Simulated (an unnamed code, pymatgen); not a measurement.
# Powder indexing, worked

Radiation: Cu Kα (mean) X-rays, λ = 1.54184 Å. One phase. Its formula is Be2Ni3Pb.

Calculated pattern (pymatgen): kinematic powder X-ray diffraction, neutral independent atoms without anomalous dispersion, Lorentz-polarisation factor of an unpolarised beam without monochromator, isotropic B of 0.79 Å² (Pb), 1.28 Å² (Ni) and 1.92 Å² (Be). Listed are lines of intensity 2 or more between 0° and 80°.

| 2θ (°) | I |
| --- | --- |
| 20.865 | 40.1 |
| 33.487 | 100.0 |
| 36.558 | 13.2 |
| 42.466 | 55.2 |
| 45.344 | 46.6 |
| 53.246 | 9.5 |
| 57.253 | 5.8 |
| 57.805 | 5.6 |
| 63.862 | 27.1 |
| 65.809 | 2.3 |
| 66.319 | 4.5 |
| 70.363 | 20.1 |
| 71.979 | 10.2 |
| 77.700 | 7.8 |

**Task.** Index the lines, give the cell and say what the absences tell of the space group.

The lines index on hexagonal axes, where 1/d² = 4(h² + hk + k²)/(3a²) + l²/c². Least squares over the listed lines gives 4/(3a²) = 0.055173 and 1/c² = 0.084470 Å⁻².

| 2θ (°) | 1/d² obs | hkl | 1/d² calc |
| --- | --- | --- | --- |
| 20.865 | 0.05517 | 100 | 0.05517 |
| 33.487 | 0.13965 | 101 | 0.13964 |
| 36.558 | 0.16552 | 110 | 0.16552 |
| 42.466 | 0.22069 | 200 | 0.22069 |
| 45.344 | 0.24999 | 111 | 0.24999 |
| 53.246 | 0.33788 | 002 | 0.33788 |
| 57.253 | 0.38622 | 210 | 0.38621 |
| 57.805 | 0.39305 | 102 | 0.39305 |
| 63.862 | 0.47068 | 211 | 0.47068 |
| 65.809 | 0.49655 | 300 | 0.49656 |
| 66.319 | 0.50340 | 112 | 0.50340 |
| 70.363 | 0.55857 | 202 | 0.55857 |
| 71.979 | 0.58103 | 301 | 0.58103 |
| 77.700 | 0.66208 | 220 | 0.66208 |

Cell: a = 4.9159 Å, c = 3.4407 Å; volume 72.0 Å³.

In the true structure no condition holds for general hkl: the lattice is primitive. The space group sets no further condition on zones or rows. Absences alone leave P3, P-3, P312, P321, P3m1, P31m, P-31m, P-3m1, P6, P-6, P6/m, P622, P6mm, P-6m2, P-62m and P6/mmm; intensities must choose among them. The listed lines don't settle it: they also obey conditions that the true group lacks (for one, 00l: l=2n), since the lines that break them are weak, overlapped or out of range. Groups such as P6_3, P6_3/m and P6_322, each with conditions of its own, can't be excluded from this list.

In the model, 1 formula unit of Be2Ni3Pb fills the cell, 12.0 Å³ a site, density 9.25 g/cm³.

The pattern was computed from this structure, Be₂Ni₃Pb, P6/mmm (no. 191):

| site | atom | x | y | z |
| --- | --- | --- | --- | --- |
| 1a | Pb | 0 | 0 | 0 |
| 3g | Ni | 0 | 1/2 | 1/2 |
| 2c | Be | 2/3 | 1/3 | 0 |

A made-up structure: cell and coordinates come from a PBEsol relaxation of a made-up starting structure.

What the underlying runs cost (Be2Ni3Pb), all on 4 threads of Arm Neoverse V1, shared host:

| program | run | level | atoms | k-mesh | cutoff | wall time |
| --- | --- | --- | --- | --- | --- | --- |
| pymatgen | X-ray powder pattern | – | – | – | – | 1.5 s |
| unnamed code | cell relaxation | PBEsol, spin-polarised | 6 | 7×7×7 | 420 eV | 30 s |

[A formula made up here can match a known compound.]
